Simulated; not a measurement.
# Angle-resolved view of WS2 on MoS2, part 2 of 3

On which sheet do the band edges of WS2 on MoS2 lie? Spin–orbit coupling is left out of the bands unless a step names it.

DFT, PBE, plane-wave PAW, default files, scalar-relativistic.

So far, gap on the k-mesh (eV): step 2 (relaxation) 1.41.

## (3) Bands by sheet

The two sheets share one cell, so nothing needs unfolding; each state is weighed by the sheet it lies on.

The input, input.yaml:

```yaml
crystal:
  lattice:
    - [3.159, 0.0, 0.0]
    - [-1.5795, 2.7357742506, 0.0]
    - [0.0, 0.0, 23.3615070246]
  atoms:
    - { symbol: S, position: [0.0, 0.0, 0.7094353518] }
    - { symbol: W, position: [0.6666666667, 0.3333333333, 0.6419726949] }
    - { symbol: S, position: [0.0, 0.0, 0.5745825496] }
    - { symbol: S, position: [0.0, 0.0, 0.4236038849] }
    - { symbol: Mo, position: [0.6666666667, 0.3333333333, 0.3566636807] }
    - { symbol: S, position: [0.0, 0.0, 0.289646055] }
kpoints:
  mp_grid: { grid: [12, 12, 1] }
scf:
  occupations: { method: fermi_dirac, width: 0.02 }
  n_extra_bands: 8
hamiltonian:
  xc: pbe
  pseudopotentials: { kind: paw }
output:
  forces: true
  write_potential: true
  volumetric_format: []
  efg: { contact_densities: true }
  dos:
    projected: true
    de: 0.05
    e_range: [-30, 12]
    method: { smearing: { sigma: 0.12, scheme: gaussian } }
  eigenstates:
    kpoints:
      - [0.33333333, 0.33333333, 0.0]
      - [0.31666667, 0.31666667, 0.0]
      - [0.3, 0.3, 0.0]
      - [0.28333333, 0.28333333, 0.0]
      - [0.26666667, 0.26666667, 0.0]
      - [0.25, 0.25, 0.0]
      # [... 40 more points ...]
      - [0.36666667, 0.26666667, 0.0]
      - [0.35, 0.3, 0.0]
    e_range: [-6.0, 4.0]
    unfold:
      supercell_matrix: [[1, 0, 0], [0, 1, 0], [0, 0, 1]]
      layers: { axis: 3, edges: [8.0e-06, 0.499096, 0.999073] }
efield:
  axis: 3
  dipole_correction: true
```

Run with:

```
$ dft run input.yaml --threads 4 --pin off --max-ram 12288MiB --backend cpu --events-out ev --progress --plain --runs-dir out
```

Numbers of over 12 decimals in the logs are rounded to 6 here.

Log:

```text
[...]
Mo, W: output.efg is read without spin–orbit coupling, which moves field gradients at and beside such atoms by some per cent and up to a factor of two; PAW files take it under magnetization.noncollinear and magnetization.spin_orbit
[...]
Crystal: 6 atoms, lattice volume = 201.897 Å³
Basis set: ecut = 420 eV, 3883 PW (Γ), exchange–correlation on 48×48×320 points (8 copies of the dense FFT grid, shifted against one another)
Bands: 34, of which v1, the nominal top of the filled ones, is band 26 counted from 1 (25 counted from 0)
Symmetry: 6 space group operations
[...]
k-points: 19 of 144 (time reversal used)
[...]
SCF iter   1: F=—  HF=-18954.188360 eV  |F-HF|=—  |Δ(HF+E_count)|=         —  Δρ=4.24e-3  dr2=5.87e-2  ethr=1.77e-3  p=0.008 e·Å  D=7.42e-3 V/Å  ΔV_dip=-0.17 eV  dr2_dipole=1.16e-4  V_vac-E_F(+/−)=4.87/5.05 eV  ⟨swp⟩=10.5  Hψ=3667  notcnv=0
[...]
SCF iter  10: F=-18954.195844 eV  HF=-18954.195844 eV  |F-HF|=8.55e-8  |Δ(HF+E_count)|=   4.16e-7  Δρ=3.29e-6  dr2=1.18e-8  ethr=1.92e-10  p=0.001 e·Å  D=7.96e-4 V/Å  ΔV_dip=-0.02 eV  dr2_dipole=5.58e-10  V_vac-E_F(+/−)=4.87/4.89 eV  ⟨swp⟩=18.4  Hψ=5784  notcnv=0
SCF 1 converged in 10 iterations: F = -18954.195844 eV  dr2 = 1.18e-8
[...]
NSCF: frozen V_eff on 48 k-points
efield: sawtooth ramp at fractional position 0.9495 (kept from the solve that this one continues, or follows in the run), width 0.1000; the density the first Hamiltonian is built on has a dipole p = 0.001 e·Å; the dipole correction subtracts the counter field D = 7.96e-4 V/Å, which shifts the + side's vacuum level by -0.02 eV against the − side's; the planar-averaged density in the ramp window peaks in size at 3.0e-6 e/Å³
[...]
SCF converged after 10 iterations
Free energy (F): -18954.195844 eV
[...]
Internal energy: -18954.195844 eV  (E = F + TS)
E sigma→0 (E₀):  -18954.195844 eV
Fermi energy:    3.839922 eV
Dipole field:    D = 0.000828 V/Å  (p = 0.000924 e·Å, saw-weighted, corrected)
Work function:   Φ+ = 4.8667 eV   Φ− = 4.8861 eV
[...]
--- Forces (eV/Å), atoms counted from 1 ---
  atom   1  S      0.00000000     0.00000000     0.11042207
  atom   2  W      0.00000000    -0.00000000     0.05484245
  atom   3  S      0.00000000     0.00000000    -0.00736516
  atom   4  S     -0.00000000     0.00000000     0.00746305
  atom   5  Mo    -0.00000000     0.00000000    -0.05264238
  atom   6  S     -0.00000000     0.00000000    -0.11273424
  max |Σ_I F_I| component: 1.42e-5 eV/Å
--- PAW observables at the nuclei: V_zz in 10²¹ V/m², potentials from the cell's mean, atoms counted from 1 ---
  atom   1  S  V_zz =    -4.643109   η = 0.0000   by run symmetry: allowed
            electrostatic potential = -1629.034376 V   contact ρ = 19770.452840 e/Å³
  atom   2  W  V_zz =   -16.840465   η = 0.0000   by run symmetry: allowed
            electrostatic potential = -14796.392021 V   contact ρ = 8821986.953493 e/Å³
  atom   3  S  V_zz =    -4.546971   η = 0.0000   by run symmetry: allowed
            electrostatic potential = -1629.052762 V   contact ρ = 19770.584286 e/Å³
  atom   4  S  V_zz =    -5.513297   η = 0.0000   by run symmetry: allowed
            electrostatic potential = -1628.987936 V   contact ρ = 19771.324911 e/Å³
  atom   5  Mo V_zz =    -7.364511   η = 0.0000   by run symmetry: allowed
            electrostatic potential = -6343.413315 V   contact ρ = 595254.912255 e/Å³
  atom   6  S  V_zz =    -5.623350   η = 0.0000   by run symmetry: allowed
            electrostatic potential = -1628.967981 V   contact ρ = 19771.203692 e/Å³
--- Band table (eV; the first three rows and the last of 19) ---
  k-point 0: bands = [... 22 lower, 1.4458, 1.4458, 2.6241, 3.1426, 5.6194, 5.6194, 5.8575, 5.8575, ... 4 higher]
  k-point 1: bands = [... 22 lower, 1.4878, 1.7733, 2.5985, 3.0588, 5.4791, 5.5623, 5.7411, 5.8008, ... 4 higher]
  k-point 2: bands = [... 22 lower, 1.4386, 1.8470, 2.4215, 2.7258, 5.0624, 5.3531, 5.4676, 5.5376, ... 4 higher]
  k-point 18: bands = [... 22 lower, 0.4145, 0.7974, 2.7893, 3.0163, 4.5495, 4.9362, 5.7898, 6.3406, ... 4 higher]
```

The job ended after 14 s (4 threads of Arm Neoverse V1, shared host; peak memory 0.68 GiB; 54 s of CPU time).

The column dr2 measures how far the density is from self-consistency, as an energy; F and HF (Harris–Foulkes) agree once it is small.

Numbers from this step:

```
free energy                                    : -18954.1958 eV
zero of energy                                 : valence-band maximum
share of occupied states in no projected shell : 0.0118 of the occupied states in the window
```

A(k,E), total over k along the path and E. Zero: valence-band maximum.

Ten even steps from '_' (0.1 eV⁻¹) to '@' (9.2 eV⁻¹), each cell a mean:
```
::::----::::------++%%@@@@@@@@**==----::----::::::----::::::
__..::--------==++****======++**++====--::::::::::........__
......::::::--====--..______..::----------::::::............
::::......::::::..______________..........____________..::::
..________________________________________________________..
____________________________________________________________
____________________________________________________________
______________________......________________________________
::::______________..::......::..______________________..::::
..::::..______..::::::::::::::::::..____________..::::--::..
____..::--::----::....______....::--::____..::----::..______
________..--==--::::::......::::::::----==++++==::__________
______..::::::::::::--++**++--::::::--++++--::..--..________
____..::::..........--==++====--::--++==::::::::::--::..____
::::::..__::------==--::::::::--**==::::::::::::::----::::::
::::..__::::....==++++++++++++++----::..__..........--..::::
::....::::____::----++******++--....::--::..________::::..::
----====::..----------......::----..__..::--------::--++==--
::--++====--------::__________::----..____........::::::----
--==--::::--==::::______________::--==::::............::----
--::....::==::::__________________..::==--::------::::::----
::..____--::..______________________..::----......______..::
```
Columns: k along the path (Å⁻¹) from 0 to 3.14; rows upwards: E (eV) from -5.00 to 2.85.

A(k,E), top over k along the path and E. Zero: valence-band maximum.

Ten even steps from '0' (0.05 eV⁻¹) to '9' (4.61 eV⁻¹), each cell a mean:
```
001113556799999863235533332000
012321234431112445553100002210
231112232100000122110000000132
210001110000000000000000000012
000000000000000000000000000000
000000000000000000000000000000
000000000000000000000000000000
100000000001110000000000000001
321000000222122200000000000123
013100012211111221000000123210
000233332100000112200122321000
000012322221112211334555200000
000122222235664322245322300000
001221111243434324532211231100
222101334422222364222222243222
221013114555555433211111123122
110131022346665311232100002111
333421233331113321012333222533
235433332300000222100111122332
333222313100000022311100011123
332235231000000003343322233333
100033210000000000234211110011
```
Columns: k along the path (Å⁻¹) from 0 to 3.14; rows upwards: E (eV) from -5.00 to 2.85.

A(k,E), bottom over k along the path and E. Zero: valence-band maximum.

Ten even steps from '_' (0.05 eV⁻¹) to '@' (4.67 eV⁻¹), each cell a mean:
```
----++++--::......--##@@@@@@##==::::--........::::----------
......--==++++++++##%%######%%##**==::..::--------::..__....
____..::::::--==++++::......::====++++**++==----------..____
::::::::::------::..____________..::::::......____....--::::
::..______....__________________________________________..::
____________________________________________________________
____________________________________________________________
____________________________________________________________
::..______________..............________________________..::
::--::__________::::::::::::::::::..____________..::::--::::
____..--::::::----::..______....::--..__....------::..______
______..::====--::::::......::::::::----==++++==::__________
______..::::::::..::::==++==--::::::--++==::....--..________
__..::::............--++**++==::..--++----::::::::==::..____
::::::....::------==--::::::--==++==::..::::::::::----::::::
::....__::::....==++++======++++----::..__..........--..::::
::....::::____::----++**++**++--::..::--::..________..--::::
--==++==::::------==::..__..::==--..__..::------------++==--
--==++==========--::__________..====::____..............----
--==--::--==++--..______________..--++==--::........::::----
--..____..--..______________________::==--::------::::..::--
--..____::..__________________________..::--......______..--
```
Columns: k along the path (Å⁻¹) from 0 to 3.14; rows upwards: E (eV) from -5.00 to 2.85.

Peaks of A(k,E) at the labelled points: for each region the eleven nearest the zero at most, each over 6 % of that point's highest, and the highest may be left out; weight and spread sum the levels within three half widths or 0.3 eV, so near peaks share levels. Peaks of the spectral function, the first 40 of 63 rows:

| point | weight on | E (eV) | A (1/eV) | weight near the peak | rms spread of levels (eV) |
| --- | --- | --- | --- | --- | --- |
| K | total | -3.84 | 3.219 | 3 | 0.29 |
| K | total | -3.4 | 3.621 | 3 | 0.246 |
| K | total | -2.72 | 2.786 | 2 | 0.191 |
| K | total | -2.36 | 2.598 | 2 | 0.191 |
| K | total | -0.32 | 2.908 | 2 | 0.114 |
| K | total | -0.16 | 2.907 | 2 | 0.114 |
| K | total | 1.42 | 2.527 | 2 | 0.193 |
| K | total | 1.8 | 2.559 | 2 | 0.193 |
| K | total | 2.66 | 2.552 | 1 | 0 |
| K | top | -4.66 | 2.282 | 1.003 | 0.031 |
| K | top | -4.14 | 1.878 | 1.018 | 0.149 |
| K | top | -3.84 | 1.3 | 1.933 | 0.323 |
| K | top | -3.44 | 2.273 | 1.309 | 0.181 |
| K | top | -2.72 | 1.395 | 0.997 | 0.191 |
| K | top | -2.36 | 1.233 | 0.997 | 0.191 |
| K | top | -0.12 | 2.145 | 1 | 0.022 |
| K | top | 1.8 | 2.179 | 1 | 0.004 |
| K | bottom | -4.46 | 2.505 | 1.307 | 0.137 |
| K | bottom | -4.16 | 1.479 | 1.982 | 0.282 |
| K | bottom | -3.84 | 1.92 | 1.067 | 0.184 |
| K | bottom | -3.24 | 2.303 | 1 | 0.048 |
| K | bottom | -2.72 | 1.391 | 1.003 | 0.191 |
| K | bottom | -2.36 | 1.364 | 1.003 | 0.191 |
| K | bottom | -0.36 | 2.151 | 1 | 0.022 |
| K | bottom | 1.4 | 2.185 | 1 | 0.001 |
| K | bottom | 2.66 | 2.127 | 0.914 | 0 |
| Γ | total | -2.94 | 9.069 | 5 | 0.125 |
| Γ | total | -1.78 | 8.897 | 5 | 0.077 |
| Γ | total | -0.52 | 2.511 | 1 | 0 |
| Γ | total | 0 | 2.442 | 1 | 0 |
| Γ | total | 2.8 | 10.31 | 8 | 0.173 |
| Γ | top | -2.94 | 4.562 | 2.585 | 0.133 |
| Γ | top | -1.7 | 4.69 | 2.415 | 0.075 |
| Γ | top | -0.52 | 0.982 | 0.359 | 0 |
| Γ | top | 0 | 1.493 | 0.64 | 0 |
| Γ | bottom | -2.92 | 4.511 | 2.415 | 0.116 |
| Γ | bottom | -1.82 | 5.36 | 2.585 | 0.035 |
| Γ | bottom | -0.52 | 1.529 | 0.641 | 0 |
| Γ | bottom | 0 | 0.95 | 0.36 | 0 |
| Γ | bottom | 2.5 | 5.502 | 3.973 | 0.122 |

The DOS has structure finer than the step of the table below, so its rows give means over 0.5 eV, whole bins alone (the curve runs from -16.7 to 2.57 eV). Peaks (eV: height): total -12.53: 9.22, -5.73: 6.39, -3.53: 9.65, -2.03: 7.08; S 3p -5.73: 3.75, -5.43: 3.86, -3.53: 6.15, -1.93: 5.20; Mo 4d -3.53: 1.80, -1.13: 1.86, 1.97: 3.08, 2.27: 2.89; S 3s -12.53: 7.39; W 5d -5.83: 1.12, -4.53: 1.11, -3.53: 1.33, -1.03: 1.68.

* holds the states left over by the projection beside any projected weight of its own, shared among the starred shells. Table of DOS by E, zero at the valence-band maximum; means over each step; 7 of 9 lines; values in states/eV/cell:

| E (eV) | total | S 3p | Mo 4d | S 3s | W 5d | W 6s | Mo 5p* |
| --- | --- | --- | --- | --- | --- | --- | --- |
| -16.0 | 0 | 0 | 0 | 0 | 0 | 0 | 0 |
| -15.5 | 7.3e-5 | 0 | 0 | 4.1e-5 | 0 | 3.0e-5 | 0 |
| -15.0 | 0.185 | 0.00522 | 7.5e-6 | 0.106 | 4.6e-4 | 0.0732 | 1.5e-6 |
| -14.5 | 0.707 | 0.0242 | 0.00110 | 0.416 | 0.00455 | 0.156 | 5.9e-4 |
| -14.0 | 1.11 | 0.0486 | 0.00786 | 0.697 | 0.0133 | 0.142 | 0.00386 |
| -13.5 | 1.66 | 0.0748 | 0.0234 | 1.22 | 0.0402 | 0.124 | 0.00811 |
| -13.0 | 4.91 | 0.170 | 0.161 | 4.01 | 0.277 | 0.103 | 0.0264 |
| -12.5 | 7.04 | 0.140 | 0.588 | 5.65 | 0.524 | 0.0244 | 0.0312 |
| -12.0 | 0.390 | 0.00442 | 0.0608 | 0.312 | 0.0101 | 5.8e-5 | 0.00152 |
| -11.5 | 0 | 0 | 0 | 0 | 0 | 0 | 0 |
| -11.0 | 0 | 0 | 0 | 0 | 0 | 0 | 0 |
| -10.5 | 0 | 0 | 0 | 0 | 0 | 0 | 0 |
| -10.0 | 0 | 0 | 0 | 0 | 0 | 0 | 0 |
| -9.5 | 0 | 0 | 0 | 0 | 0 | 0 | 0 |
| -9.0 | 0 | 0 | 0 | 0 | 0 | 0 | 0 |
| -8.5 | 0 | 0 | 0 | 0 | 0 | 0 | 0 |
| -8.0 | 0 | 0 | 0 | 0 | 0 | 0 | 0 |
| -7.5 | 0 | 0 | 0 | 0 | 0 | 0 | 0 |
| -7.0 | 0.0290 | 0.0185 | 5.9e-5 | 0.00153 | 0.00516 | 0.00327 | 2.2e-4 |
| -6.5 | 1.04 | 0.638 | 0.0117 | 0.0572 | 0.216 | 0.0964 | 0.00769 |
| -6.0 | 3.72 | 2.24 | 0.382 | 0.120 | 0.681 | 0.159 | 0.0290 |
| -5.5 | 5.49 | 3.32 | 1.16 | 0.123 | 0.671 | 0.0433 | 0.0494 |
| -5.0 | 2.59 | 1.73 | 0.350 | 0.115 | 0.307 | 0.0376 | 0.0222 |
| -4.5 | 5.22 | 3.14 | 0.547 | 0.383 | 0.864 | 0.138 | 0.0501 |
| -4.0 | 4.50 | 2.77 | 0.764 | 0.277 | 0.470 | 0.0258 | 0.0484 |
| -3.5 | 6.84 | 4.32 | 1.22 | 0.129 | 1.03 | 0.00748 | 0.0579 |
| -3.0 | 3.47 | 2.00 | 0.689 | 0.0350 | 0.652 | 0.0125 | 0.0340 |
| -2.5 | 5.07 | 3.27 | 0.846 | 0.109 | 0.739 | 0.00379 | 0.0512 |
| -2.0 | 6.22 | 4.54 | 0.720 | 0.170 | 0.627 | 0.0141 | 0.0684 |
| -1.5 | 3.90 | 2.92 | 0.444 | 0.0599 | 0.371 | 0.0102 | 0.0486 |
| -1.0 | 5.07 | 1.89 | 1.58 | 0.0783 | 1.35 | 0.0289 | 0.0648 |
| -0.5 | 2.48 | 0.729 | 0.761 | 0.0325 | 0.878 | 0.0135 | 0.0289 |
| 0.0 | 0.352 | 0.110 | 0.0572 | 0.00899 | 0.168 | 7.8e-4 | 0.00353 |
| 0.5 | 4.6e-4 | 1.6e-4 | 8.8e-5 | 1.3e-5 | 1.8e-4 | 3.4e-7 | 5.0e-6 |
| 1.0 | 0.00439 | 7.5e-4 | 0.00328 | 9.4e-6 | 4.5e-5 | 3.0e-7 | 4.3e-5 |
| 1.5 | 1.51 | 0.506 | 0.802 | 0.0187 | 0.101 | 0.00312 | 0.0306 |
| 2.0 | 5.73 | 1.84 | 2.65 | 0.0700 | 0.902 | 0.0348 | 0.0989 |

This run's widths, added to any smearing of the DOS itself: Gaussian 0.3 eV, Lorentzian 0.05 eV plus 0.03 an eV of depth. Table of intensity by binding energy, zero at the valence-band maximum; values in % of the maximum within 13 eV:

| binding energy (eV) | 21.2 eV | 150 eV | 1486.7 eV | 5950 eV | 9251.7 eV |
| --- | --- | --- | --- | --- | --- |
| -1 | 0.773 | 0.672 | 0.533 | 0.362 | 0.303 |
| 0 | 10.6 | 5.28 | 7.47 | 5.66 | 4.56 |
| 1 | 92.6 | 49.3 | 62.0 | 41.0 | 32.5 |
| 2 | 85.3 | 97.9 | 45.9 | 25.4 | 20.3 |
| 3 | 61.4 | 52.8 | 36.0 | 21.8 | 17.2 |
| 4 | 62.2 | 61.6 | 39.4 | 24.7 | 21.0 |
| 5 | 43.5 | 46.1 | 26.5 | 16.6 | 14.0 |
| 6 | 51.5 | 50.7 | 31.9 | 22.4 | 19.5 |
| 7 | 4.22 | 4.93 | 2.91 | 2.21 | 2.01 |
| 8 | 1.01 | 1.44 | 1.06 | 0.864 | 0.811 |
| 9 | 0.524 | 1.19 | 1.03 | 0.928 | 0.904 |
| 10 | 0.331 | 1.57 | 1.52 | 1.46 | 1.46 |
| 11 | 0.231 | 3.34 | 3.49 | 3.47 | 3.48 |
| 12 | - | 22.9 | 26.0 | 26.1 | 26.1 |
| 13 | - | 77.7 | 77.9 | 78.8 | 79.4 |
| 14 | - | 20.2 | 19.6 | 21.5 | 22.8 |
| 15 | - | 6.32 | 5.75 | 6.41 | 6.92 |
| 16 | - | 1.47 | 1.41 | 1.49 | 1.55 |

Maxima picked by a test of local sharpness, so broad peaks and shoulders can be missing; peaks within 0.45 eV of a curve's cut are left out. Valence peaks, by row:

| photon energy (eV) | binding energy (eV) | height (% of the maximum within 13 eV) | main shell | its share (%) |
| --- | --- | --- | --- | --- |
| 21.2 | 5.653 | 71.35 | S 3p | 44.9 |
| 21.2 | 4.453 | 73.53 | S 3p | 49 |
| 21.2 | 3.553 | 100 | S 3p | 46.89 |
| 21.2 | 2.203 | 91.35 | S 3p | 53.63 |
| 21.2 | 0.9527 | 93.73 | W 5d | 51.44 |
| 150 | 12.7 | 94.86 | S 3s | 93.99 |
| 150 | 5.653 | 64.49 | S 3p | 85.59 |
| 150 | 4.503 | 78.96 | S 3p | 81.67 |
| 150 | 3.553 | 92.85 | S 3p | 87.88 |
| 150 | 2.103 | 100 | S 3p | 90.23 |
| 1487 | 12.65 | 100 | S 3s | 85.06 |
| 1487 | 5.653 | 43.33 | W 5d | 45.28 |
| 1487 | 4.453 | 48.25 | W 5d | 44.35 |
| 1487 | 3.553 | 58.1 | W 5d | 45.84 |
| 1487 | 2.203 | 51 | W 5d | 43.5 |
| 1487 | 0.9527 | 63.24 | W 5d | 59.91 |
| 5950 | 12.65 | 100 | S 3s | 88.36 |
| 5950 | 5.753 | 27.75 | W 5d | 65.71 |
| 5950 | 4.503 | 33.49 | W 5d | 58.62 |
| 5950 | 3.553 | 34.32 | W 5d | 69.84 |
| 5950 | 2.253 | 29.85 | W 5d | 68.16 |
| 5950 | 0.9027 | 42.37 | W 5d | 81.26 |
| 9252 | 12.65 | 100 | S 3s | 90.04 |
| 9252 | 5.753 | 23.44 | W 5d | 62.49 |
| 9252 | 4.503 | 29.04 | W 5d | 54.29 |
| 9252 | 3.553 | 27.26 | W 5d | 70.63 |
| 9252 | 2.253 | 23.79 | W 5d | 68.71 |
| 9252 | 0.9027 | 33.67 | W 5d | 82.12 |

[end of part 2 of 3]

[Logs are printed without paths, hosts, clocks, repeated set-up lines and the standing remarks that a program may print on its own settings, such as how far it seeks lower states.]

[Hosts, paths, dates, database ids (printed as entryN), source tags and the programs' standing remarks are cut or masked in the printed files.]

[Maps of the electrostatic potential energy from the program leave out the sawtooth potential of an applied field or a dipole correction, so their vacuum need not be flat; work functions include it.]
